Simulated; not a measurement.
# Stack of 1T-MnBr2 under 2H-WTe2, shifted by two thirds of the diagonal in a perpendicular field, part 2 of 4

Aim: how the stack of 1T-MnBr2 under 2H-WTe2, shifted by two thirds of the diagonal screens a field along its normal, and what the field does to its bands. A positive field points along +c.

Plane-wave DFT, LDA+U, built-in PAW.

So far. Step 2 (Relaxing the slab): The lattice constant a goes from 3.542 to 3.573 Å.

### 3. Single point, field 0

A sawtooth potential applies the field, turning back in the middle of the vacuum. With the dipole correction the typed value is the field outside the slab. The induced dipole is small, so the SCF threshold is tight.

The cell differs from the one that the last finished run ended in (c 51.560 → 28.060 Å).

Contents of input.yaml:

```yaml
crystal:
  lattice:
    - [3.5732221305, 0.0, 0.0]
    - [-1.7866110652, 3.0945011383, 0.0]
    - [0.0, 0.0, 28.0598141272]
  atoms:
    - { symbol: Br, position: [0.6666666667, 0.3333333333, 0.3207433934], spin: 0.11 }
    - { symbol: Mn, position: [0.0, 0.0, 0.3771650121], spin: 4.35 }
    - { symbol: Br, position: [0.3333333333, 0.6666666667, 0.4337488782], spin: 0.11 }
    - { symbol: Te, position: [0.0, 0.0, 0.5536984516] }
    - { symbol: W, position: [0.6666666667, 0.3333333333, 0.6164737494] }
    - { symbol: Te, position: [0.0, 0.0, 0.6792566066] }
magnetization:
  spin_polarized: true
kpoints:
  mp_grid: { grid: [18, 18, 1] }
  band_path:
    path: [[0, 0, 0], [0.5, 0, 0], [0.33333333, 0.33333333, 0], [0, 0, 0]]
    npoints: 16
hamiltonian:
  xc: lda
  hubbard: { sites: [{ species: Mn, l: d, u_eff: 2.0 }] }
scf:
  occupations: { method: fermi_dirac, width: 0.02585 }
  convergence: { dr2_threshold: 1.0e-10 }
efield:
  axis: 3
  dipole_correction: true
  ramp_position: 0.97
  ramp_width: 0.06
  amplitude: 0
output:
  dos: { projected: true, e_range: [-6, 5] }
  bader: true
  write_potential: true
  write_density: true
  volumetric_format: npy
  elf: true
```

On the command line:

```bash
dft run input.yaml --threads 4 --pin off --max-ram 12288MiB --backend cpu --events-out ev --progress --plain --runs-dir out
```

Numbers of over 12 decimals in the logs are rounded to 6 here.

What it wrote:

```text
[...]
Crystal: 6 atoms, lattice volume = 310.267 Å³
Basis set: ecut = 420 eV, 5979 PW (Γ)
Bands: 48, of which v1, the nominal top of the filled ones, is band 38 counted from 1 (37 counted from 0)
Symmetry: 6 space group operations
k-points: 37 of 324 (time reversal used)
[...]
Starting moments: Σ|m| = 4.57 μB on 3 of 6 sites
[...]
SCF iter   1: F=—  HF=-33014.709333 eV  |F-HF|=—  |Δ(HF+E_count)|=         —  Δρ=1.63e-2 (↑1.63e-2 ↓1.07e-2)  dr2=2.81e0  dr2_m=2.37e-1  M=5.000 μB ∫|m|=5.001 μB  β_m=1.00  ethr=3.10e-3  p=-0.000 e·Å  D=-4.89e-7 V/Å  ΔV_dip=0.00 eV  dr2_dipole=1.20e-3  V_vac-E_F(+/−)=6.21/6.21 eV  ⟨swp⟩=13.0  Hψ=18575  notcnv=0
efield: sawtooth ramp at fractional position 0.9700 (set: `efield.ramp_position`, or a place that a band, a saddle search or an elastic batch's reference lends), width 0.0600; the density the first Hamiltonian is built on has a dipole p = -0.000 e·Å; the dipole correction subtracts the counter field D = -4.89e-7 V/Å, which shifts the + side's vacuum level by +0.00 eV against the − side's; the planar-averaged density in the ramp window peaks in size at 2.1e-6 e/Å³
[...]
SCF iter   2: F=—  HF=-33014.342158 eV  |F-HF|=—  |Δ(HF+E_count)|=   3.67e-1  Δρ=6.29e-3 (↑6.29e-3 ↓6.20e-3)  dr2=5.67e-1  dr2_m=2.78e-3  M=5.000 μB ∫|m|=5.002 μB  β_m=0.30  ethr=3.10e-3  p=-0.004 e·Å  D=-2.55e-3 V/Å  ΔV_dip=0.07 eV  dr2_dipole=1.37e-4  V_vac-E_F(+/−)=5.41/5.34 eV  ⟨swp⟩=3.0  Hψ=5480  notcnv=0  defer=231  κ⁻¹=1.0e0(r=1)
[...]
SCF iter   8: F=—  HF=-33014.396598 eV  |F-HF|=—  |Δ(HF+E_count)|=   3.65e-3  Δρ=8.16e-5 (↑8.16e-5 ↓7.13e-5)  dr2=7.34e-5  dr2_m=2.71e-6  M=5.000 μB ∫|m|=5.001 μB  β_m=0.58  ethr=1.15e-7  p=-0.009 e·Å  D=-5.51e-3 V/Å  ΔV_dip=0.15 eV  dr2_dipole=8.17e-9  V_vac-E_F(+/−)=4.83/4.68 eV  ⟨swp⟩=2.0  Hψ=6149  notcnv=0  defer=244
density mixer auto → msr1: gapped (density of states about μ 0.24 of a free-electron gas's, 60 screened modes)
SCF iter   9: F=—  HF=-33014.399676 eV  |F-HF|=—  |Δ(HF+E_count)|=   3.08e-3  Δρ=3.01e-4 (↑3.01e-4 ↓2.74e-4)  dr2=1.25e-4  dr2_m=2.08e-4  M=5.000 μB ∫|m|=5.001 μB  β_m=0.73  ethr=9.78e-8  p=-0.009 e·Å  D=-5.50e-3 V/Å  ΔV_dip=0.15 eV  dr2_dipole=5.14e-8  V_vac-E_F(+/−)=4.82/4.67 eV  ⟨swp⟩=2.5  Hψ=6722  notcnv=0  defer=244
[...]
SCF iter  18: F=-33014.399987 eV  HF=-33014.399987 eV  |F-HF|=1.02e-10  |Δ(HF+E_count)|=   2.85e-8  Δρ=1.91e-8 (↑1.75e-8 ↓1.91e-8)  dr2=1.33e-11  dr2_m=2.16e-13  M=5.000 μB ∫|m|=5.001 μB  ethr=1.00e-12  p=-0.009 e·Å  D=-5.51e-3 V/Å  ΔV_dip=0.15 eV  dr2_dipole=2.35e-12  V_vac-E_F(+/−)=4.81/4.66 eV  ⟨swp⟩=2.8  Hψ=8694  notcnv=0
SCF 1 converged in 18 iterations: F = -33014.399987 eV  dr2 = 1.33e-11
[...]
NSCF: frozen V_eff on 49 k-points
efield: sawtooth ramp at fractional position 0.9700 (kept from the solve that this one continues, or follows in the run), width 0.0600; the density the first Hamiltonian is built on has a dipole p = -0.009 e·Å; the dipole correction subtracts the counter field D = -5.51e-3 V/Å, which shifts the + side's vacuum level by +0.15 eV against the − side's; the planar-averaged density in the ramp window peaks in size at 2.2e-6 e/Å³
SCF converged after 18 iterations
Magnetization: 5.0000 μB (40.0000 up, 35.0000 down)
Absolute magnetization: 5.0002 μB (∫|ρ↑−ρ↓|, with the PAW one-centre terms)
[...]
Per-site moments (μB) at R_I (Å): [(0.113546, 1.072693), (4.350579, 1.072693), (0.112887, 1.073837), (0.00217455, 1.118987), (0.0035337, 1.118987), (0.000215434, 1.119044)]
Free energy (F): -33014.399987 eV
[...]
Internal energy: -33014.399987 eV  (E = F + TS)
E sigma→0 (E₀):  -33014.399987 eV
Entropy (-TS):   -0.000000 eV (-0.000 meV/atom)
Fermi energy:    2.264319 eV
Dipole field:    D = -0.005512 V/Å  (p = -0.009451 e·Å, saw-weighted, corrected)
Work function:   Φ+ = 4.8105 eV   Φ− = 4.6559 eV
Levels:          The Fermi level and band energies are counted from a zero that moves with the ramp; work functions are not
[...]
--- Band table (eV; the first three rows and the last of 74) ---
  k-point 0 ↑: bands = [... 34 lower, 0.4447, 0.9773, 0.9773, 0.9980, 0.9980, 1.7222, 4.6983, 5.0518, ... 6 higher]
  k-point 1 ↑: bands = [... 34 lower, 0.3126, 0.8410, 0.9143, 0.9709, 1.0758, 1.7179, 4.7662, 4.9060, ... 6 higher]
  k-point 2 ↑: bands = [... 34 lower, 0.1570, 0.4888, 0.7380, 0.9078, 1.1807, 1.6788, 4.5319, 4.5587, ... 6 higher]
  k-point 36 ↓: bands = [... 34 lower, 1.9958, 2.9217, 3.6229, 3.6301, 3.6453, 4.1641, 4.2299, 4.4079, ... 6 higher]
Occupation matrices written to <dir>
--- Bader charges: 6 sites ---
  site symbol  charge [e]  shift [e]    m [muB]
     0     Br     -0.5807     0.0008     0.2410
     1     Mn      1.1585     0.0016     4.5134
     2     Br     -0.5897     0.0008     0.2339
     3     Te     -0.2855     0.0002     0.0064
     4      W      0.5954     0.0003     0.0045
     5     Te     -0.2980     0.0002     0.0008
  estimated error of the sums over rays = 4.7e-4 e
```

Elapsed: 59 s, on 4 threads of Intel Xeon Platinum 8488C (Sapphire Rapids), shared host; peak memory 1.7 GiB; 3.8 min of CPU time.

This step gave:

```
site moments                      : 0.1135, 4.351, 0.1129, 0.002175, 0.003534, 2.15e-4 μB
dipole along the normal           : -0.009451 e·Å
gap along the path                : 0.544 eV
step between the vacuum levels    : 0.1547 eV
ionisation energy, upper face     : 5.075 eV
electron affinity, upper face     : 4.531 eV
ionisation energy, lower face     : 4.920 eV
gap, the smaller of path and mesh : 0.544 eV
```

Running mean over a fixed 2.8 Å (it still follows the layers) of the planar mean; the ramp of the sawtooth is left out. The electron's electrostatic potential energy less the Fermi level by z:

z (Å), electron's electrostatic potential energy less the Fermi level (eV) and a bar from the least value:
```
        4       4.66 ##############################
        5       4.65 ##############################
        6       4.62 ##############################
        7       3.83 ############################
        8      -1.21 ################
        9      -5.14 #######
       10      -8.00 
       11      -7.75 #
       12      -5.95 #####
       13      -2.25 #############
       14       0.82 #####################
       15      -0.42 ##################
       16      -5.04 #######
       17      -7.50 #
       18      -6.74 ###
       19      -2.91 ############
       20       1.02 #####################
       21       3.23 ##########################
       22       4.70 ##############################
       23       4.80 ##############################
       24       4.81 ##############################
```

The density of states has structure finer than the step of the table below, so its rows give means over 0.25 eV, whole bins alone (the curve runs from -6 to 2.27 eV). Peaks (eV: height): total -5.640: 14.1, -4.730: 11.4, -3.990: 11.6, -3.710: 11.5, 1.390: 12.5, 1.580: 17.5, 1.640: 14.7; up -5.810: 6.02, -5.640: 12.0, -4.430: 5.71, -4.210: 5.52, -3.990: 6.17, -3.770: 7.71, -1.860: 6.86; down -4.730: 7.29, -3.820: 5.52, -3.710: 6.81, 1.390: 7.88, 1.580: 12.5, 1.640: 11.5, 1.860: 7.15.

The density of states by energy, zero at the Fermi level of the run, which the smearing sets inside the gap; means over each step; values in states/eV a cell:

```
energy (eV)  total      up    down
      -5.75   7.74    5.22    2.52
      -5.50   5.70    3.47    2.23
      -5.25   3.70    1.90    1.80
      -5.00   4.56    3.02    1.54
      -4.75   6.86    4.01    2.85
      -4.50   5.25    3.40    1.85
      -4.25   6.57    3.37    3.21
      -4.00   7.33    3.25    4.08
      -3.75   9.16    4.45    4.72
      -3.50   6.09    2.56    3.53
      -3.25   5.50    2.80    2.70
      -3.00   4.15    2.20    1.95
      -2.75   3.82    1.97    1.85
      -2.50   2.56    1.26    1.30
      -2.25   3.92    2.94   0.985
      -2.00   5.41    3.84    1.57
      -1.75   6.38    3.87    2.51
      -1.50   4.56    3.08    1.48
      -1.25   2.62    1.48    1.14
      -1.00   3.78    1.98    1.80
      -0.75   3.56    1.79    1.77
      -0.50   1.54   0.781   0.754
      -0.25  0.150  0.0778  0.0721
       0.00      0       0       0
       0.25  0.287       0   0.287
       0.50   1.01       0    1.01
       0.75   1.79   0.125    1.67
       1.00   2.55   0.264    2.29
       1.25   5.57    1.69    3.88
       1.50   7.95    2.24    5.72
       1.75   7.76    1.87    5.89
       2.00   6.42    1.69    4.73
```

Projected DOS per atom over height of the atomic layer and energy from the Fermi level. Layers: Br Mn Br Te W Te from below.

Values in states/eV, 22 rows by 6 columns, each cell a mean:
```
0.21 2.07 0.22 0.77 1.85 0.75
0.20 3.87 0.18 0.48 2.74 0.57
0.06 2.29 0.06 0.43 2.66 0.44
0.04 1.77 0.04 0.04 0.51 0.03
0.02 0.99 0.02 0.00 0.06 0.00
0.00 0.20 0.00 0.00 0.00 0.00
0.00 0.00 0.00 0.01 0.07 0.01
0.00 0.01 0.01 0.27 1.42 0.23
0.01 0.01 0.03 0.81 2.02 0.79
0.19 0.15 0.22 0.86 0.79 0.83
0.69 0.61 0.71 1.13 1.42 1.26
0.71 0.76 0.65 0.89 1.35 0.91
0.40 0.24 0.38 0.48 0.82 0.47
0.47 0.11 0.46 0.75 1.28 0.74
0.85 0.41 0.85 0.98 0.85 0.96
2.13 1.26 2.18 0.52 0.60 0.62
1.79 1.37 1.56 1.13 1.03 1.10
1.21 1.98 1.23 0.65 0.51 0.72
1.16 1.79 1.03 0.68 0.55 0.72
0.50 0.86 0.53 0.72 0.63 0.69
0.98 1.50 0.99 0.67 0.58 0.63
1.55 2.11 1.58 0.44 0.30 0.35
```
Columns: height of the atomic layer (Å) from 9 to 19.1 (not evenly spaced); rows upwards: energy from the Fermi level (eV) from -5.96 to 2.23.

Projected DOS per atom, spin up over height of the atomic layer and energy from the Fermi level. Layers: Br Mn Br Te W Te from below.

Ten even steps from '0' (0.00 states/eV) to '9' (1.90 states/eV), each cell a mean:
```
000242
000171
000171
000010
000000
000000
000000
000030
000252
001222
333232
343232
111121
101131
212222
354111
252333
191111
282111
141111
272111
393100
```
Columns: height of the atomic layer (Å) from 9 to 19.1 (not evenly spaced); rows upwards: energy from the Fermi level (eV) from -5.96 to 2.23.

Projected DOS per atom, spin down over height of the atomic layer and energy from the Fermi level. Layers: Br Mn Br Te W Te from below.

Ten even steps from '_' (0.00 states/eV) to '@' (3.87 states/eV), each cell a mean:
```
__++____::__
__@@____--__
__++____--__
__==________
__::________
____________
____________
________..__
________::__
______......
______......
________..__
________..__
________..__
..__........
--__--______
--__::......
::__::____..
..__..______
____________
..__..______
::__::______
```
Columns: height of the atomic layer (Å) from 9 to 19.1 (not evenly spaced); rows upwards: energy from the Fermi level (eV) from -5.96 to 2.23.

Deep bands are left out, so band numbers here count from the lowest band kept and differ from the log's. Electronic bands along the path, in eV, zero at the Fermi level of the run, which the smearing sets inside the gap; # counts the bands kept:

```csv
point,up #16,up #17,up #18,up #19,down #13,down #14,down #15,down #16
Γ,-1.27,-1.27,-0.54,2.43,-0.54,0.94,0.94,0.95
halfway,-1.51,-1.36,-1.05,1.49,-1.06,0.60,1.32,1.37
M,-1.57,-1.13,-0.89,1.37,-0.89,0.28,1.37,1.58
halfway,-1.94,-1.70,-0.57,1.19,-0.58,0.74,1.19,1.52
K,-2.10,-2.00,-0.26,0.66,-0.27,0.66,1.36,1.37
halfway,-1.93,-1.10,-0.91,1.24,-0.91,0.94,0.99,1.25
Γ,-1.27,-1.27,-0.54,2.43,-0.54,0.94,0.94,0.95
```

Spin density in the ca plane at fractional y = 1.000, with atoms of Mn and Te within 0.2 Å of it.

Ten even steps from '0' (0.0 e/Å³) to '9' (7.4 e/Å³), each cell a mean:
```
00000000000000000000000363000000000000000000
00000000000000000000000010000000000000000000
00000000000000000000000000000000000000000000
00000000000000000000000000000000000000000000
00000000000000000000000000000000000000000000
00000000000000000000000000000000000000000000
00000000000000000000000000000000000000000000
00000000000000000000000121000000000000000000
00000000000000000000000495100000000000000000
```
Columns run along c (16.0 Å, from fractional 0.06 to 0.63 of the cell), rows up along a (3.6 Å). Atoms in or near the plane, at fractional coordinates: Mn at (0.38, 0.00), Te at (0.55, 0.00).

Electrostatic potential energy in the ca plane at fractional y = 1.000, with atoms of Mn and Te within 0.2 Å of it. With pseudopotentials it is smooth inside the atoms' cores, unlike the true potential.

Ten even steps from '0' (-27 eV) to '9' (7 eV), each cell a mean:
```
99999999999999999999872000178999998559983688
99999999999999999999986201588999999734534788
99999999999999999998888777888899999875567777
99999999999999999987788888887789999998888765
99999999999999999987778898887789999999988755
99999999999999999988888888888889999988788766
99999999999999999999887535788999999853346888
99999999999999999999973000378999998538953788
99999999999999999999871000068999998469993688
```
Columns run along c (16.0 Å, from fractional 0.06 to 0.63 of the cell; values clipped at the 3rd and 97th percentile), rows up along a (3.6 Å). Atoms in or near the plane, at fractional coordinates: Mn at (0.38, 0.00), Te at (0.55, 0.00).

ELF in the ca plane at fractional y = 1.000, with atoms of Mn and Te within 0.2 Å of it. It is the smooth field of the valence electrons, not physical close to the nuclei.

Ten even steps from '0' (0.00) to '9' (0.87), each cell a mean:
```
00000000000000000000113797411000048740014432
00000000000000000123321343123320027864346532
00000000000000012467763111257763003676666422
00000000000000024789985212589986200133443222
00000000000000025789986212589987200012332122
00000000000000013678874211478875101455564322
00000000000000001245541122135542015875556532
00000000000000000011112576211110038852135532
00000000000000000000014898410000059730014422
```
Columns run along c (16.0 Å, from fractional 0.06 to 0.63 of the cell), rows up along a (3.6 Å). Atoms in or near the plane, at fractional coordinates: Mn at (0.38, 0.00), Te at (0.55, 0.00).

The gap is 0.54 eV, with the valence edge 5.08 eV and the conduction edge 4.53 eV under the upper vacuum level. Spin-orbit coupling, left out in this run, matters for the bands of elements this heavy.

### 4. Atoms held, field 0.05 V/Å

input.yaml: that of step 3 with these lines changed.

```diff
@@ -30,6 +30,4 @@
   ramp_width: 0.06
-  amplitude: 0
+  amplitude: 0.05
 output:
-  dos: { projected: true, e_range: [-6, 5] }
-  bader: true
   write_potential: true
@@ -37,2 +35 @@
   volumetric_format: npy
-  elf: true
```

What it wrote:

```text
[...]
Crystal: 6 atoms, lattice volume = 310.267 Å³
Basis set: ecut = 420 eV, 5979 PW (Γ)
Bands: 48, of which v1, the nominal top of the filled ones, is band 38 counted from 1 (37 counted from 0)
Symmetry: 6 space group operations
k-points: 37 of 324 (time reversal used)
[...]
Starting moments: Σ|m| = 4.57 μB on 3 of 6 sites
[...]
k-point 1 ↑: bands = [... 34 lower, 0.3446, 0.8192, 0.9361, 0.9604, 1.1102, 1.7519, 4.7458, 4.9366, ... 6 higher]
  k-point 2 ↑: bands = [... 34 lower, 0.1923, 0.4697, 0.7725, 0.8846, 1.2161, 1.7123, 4.5575, 4.5990, ... 6 higher]
  k-point 36 ↓: bands = [... 34 lower, 2.0310, 2.9571, 3.5992, 3.6080, 3.6219, 4.1583, 4.2078, 4.4230, ... 6 higher]
Occupation matrices written to <dir>
[key lines of the parts left out:]
SCF converged after 19 iterations
Magnetization: 5.0000 μB (40.0000 up, 35.0000 down)
Free energy (F): -33014.400359 eV
Fermi energy:    2.270129 eV
Dipole field:    D = 0.014188 V/Å  (p = 0.024327 e·Å, saw-weighted, corrected)
```

Wall time 48 s (4 threads); peak memory 1.7 GiB.

The dipole is 0.0243 e·Å, 0.0338 e·Å from its value without field, and the gap 0.485 eV.

### 5. Atoms held, field -0.05 V/Å

input.yaml: that of step 4 with these lines changed.

```diff
@@ -30,3 +30,3 @@
   ramp_width: 0.06
-  amplitude: 0.05
+  amplitude: -0.05
 output:
```

What it wrote:

```text
[...]
Crystal: 6 atoms, lattice volume = 310.267 Å³
Basis set: ecut = 420 eV, 5979 PW (Γ)
Bands: 48, of which v1, the nominal top of the filled ones, is band 38 counted from 1 (37 counted from 0)
Symmetry: 6 space group operations
k-points: 37 of 324 (time reversal used)
[...]
Starting moments: Σ|m| = 4.57 μB on 3 of 6 sites
[...]
k-point 1 ↑: bands = [... 34 lower, 0.2805, 0.8622, 0.8798, 0.9938, 1.0418, 1.6838, 4.7770, 4.8790, ... 6 higher]
  k-point 2 ↑: bands = [... 34 lower, 0.1214, 0.5086, 0.7027, 0.9315, 1.1450, 1.6453, 4.5047, 4.5181, ... 6 higher]
  k-point 36 ↓: bands = [... 34 lower, 1.9602, 2.8860, 3.6464, 3.6517, 3.6685, 4.1634, 4.2518, 4.3992, ... 6 higher]
Occupation matrices written to <dir>
[key lines of the parts left out:]
SCF converged after 18 iterations
Magnetization: 5.0000 μB (40.0000 up, 35.0000 down)
Free energy (F): -33014.401304 eV
Fermi energy:    2.258306 eV
Dipole field:    D = -0.025207 V/Å  (p = -0.043221 e·Å, saw-weighted, corrected)
```

Wall time 48 s (4 threads); peak memory 1.7 GiB.

The dipole is -0.0432 e·Å, -0.0338 e·Å from its value without field, and the gap 0.603 eV.

### 6. Single point, field 0.1 V/Å

input.yaml: that of step 5 with these lines changed.

```diff
@@ -28,5 +28,5 @@
   dipole_correction: true
-  ramp_position: 0.97
-  ramp_width: 0.06
-  amplitude: -0.05
+  ramp_position: 0.9672
+  ramp_width: 0.072
+  amplitude: 0.1
 output:
```

What it wrote:

```text
[...]
Crystal: 6 atoms, lattice volume = 310.267 Å³
Basis set: ecut = 420 eV, 5979 PW (Γ)
Bands: 48, of which v1, the nominal top of the filled ones, is band 38 counted from 1 (37 counted from 0)
Symmetry: 6 space group operations
k-points: 37 of 324 (time reversal used)
[...]
Starting moments: Σ|m| = 4.57 μB on 3 of 6 sites
[...]
k-point 1 ↑: bands = [... 34 lower, 0.3702, 0.7914, 0.9124, 0.9832, 1.1387, 1.7797, 4.7133, 4.9628, ... 6 higher]
  k-point 2 ↑: bands = [... 34 lower, 0.2213, 0.4455, 0.7990, 0.8573, 1.2453, 1.7396, 4.5753, 4.6328, ... 6 higher]
  k-point 36 ↓: bands = [... 34 lower, 2.0600, 2.9862, 3.5695, 3.5797, 3.5926, 4.1413, 4.1798, 4.4372, ... 6 higher]
Occupation matrices written to <dir>
[key lines of the parts left out:]
SCF converged after 19 iterations
Magnetization: 5.0000 μB (40.0000 up, 35.0000 down)
Free energy (F): -33014.402420 eV
Fermi energy:    2.269805 eV
Dipole field:    D = 0.033891 V/Å  (p = 0.058111 e·Å, saw-weighted, corrected)
```

Wall time 47 s (4 threads); peak memory 1.7 GiB.

The dipole is 0.0581 e·Å, 0.0676 e·Å from its value without field, and the gap 0.427 eV.

### 7. Atoms held, field 0.2 V/Å

input.yaml: that of step 6 with these lines changed.

```diff
@@ -30,3 +30,3 @@
   ramp_width: 0.072
-  amplitude: 0.1
+  amplitude: 0.2
 output:
```

What it wrote:

```text
[...]
Crystal: 6 atoms, lattice volume = 310.267 Å³
Basis set: ecut = 420 eV, 5979 PW (Γ)
Bands: 48, of which v1, the nominal top of the filled ones, is band 38 counted from 1 (37 counted from 0)
Symmetry: 6 space group operations
k-points: 37 of 324 (time reversal used)
[...]
Starting moments: Σ|m| = 4.57 μB on 3 of 6 sites
[...]
k-point 1 ↑: bands = [... 34 lower, 0.4258, 0.7433, 0.8606, 1.0454, 1.2013, 1.8409, 4.6414, 5.0224, ... 6 higher]
  k-point 2 ↑: bands = [... 34 lower, 0.2844, 0.4088, 0.7954, 0.8713, 1.3086, 1.8001, 4.6097, 4.7051, ... 6 higher]
  k-point 36 ↓: bands = [... 34 lower, 2.1231, 3.0496, 3.5168, 3.5293, 3.5405, 4.1040, 4.1302, 4.4812, ... 6 higher]
Occupation matrices written to <dir>
[key lines of the parts left out:]
SCF converged after 19 iterations
Magnetization: 5.0000 μB (40.0000 up, 35.0000 down)
Free energy (F): -33014.411612 eV
Fermi energy:    2.274985 eV
Dipole field:    D = 0.073338 V/Å  (p = 0.125748 e·Å, saw-weighted, corrected)
```

Wall time 47 s (4 threads); peak memory 1.7 GiB.

The dipole is 0.126 e·Å, 0.135 e·Å from its value without field, and the gap 0.311 eV.

[end of part 2 of 4]

[Logs are printed without paths, hosts, clocks, repeated set-up lines and the standing remarks that a program may print on its own settings, such as how far it seeks lower states.]

[Hosts, paths, dates, database ids (printed as entryN), source tags and the programs' standing remarks are cut or masked in the printed files.]

[Maps of the electrostatic potential energy from the program leave out the sawtooth potential of an applied field or a dipole correction, so their vacuum need not be flat; planar profiles and work functions include it.]
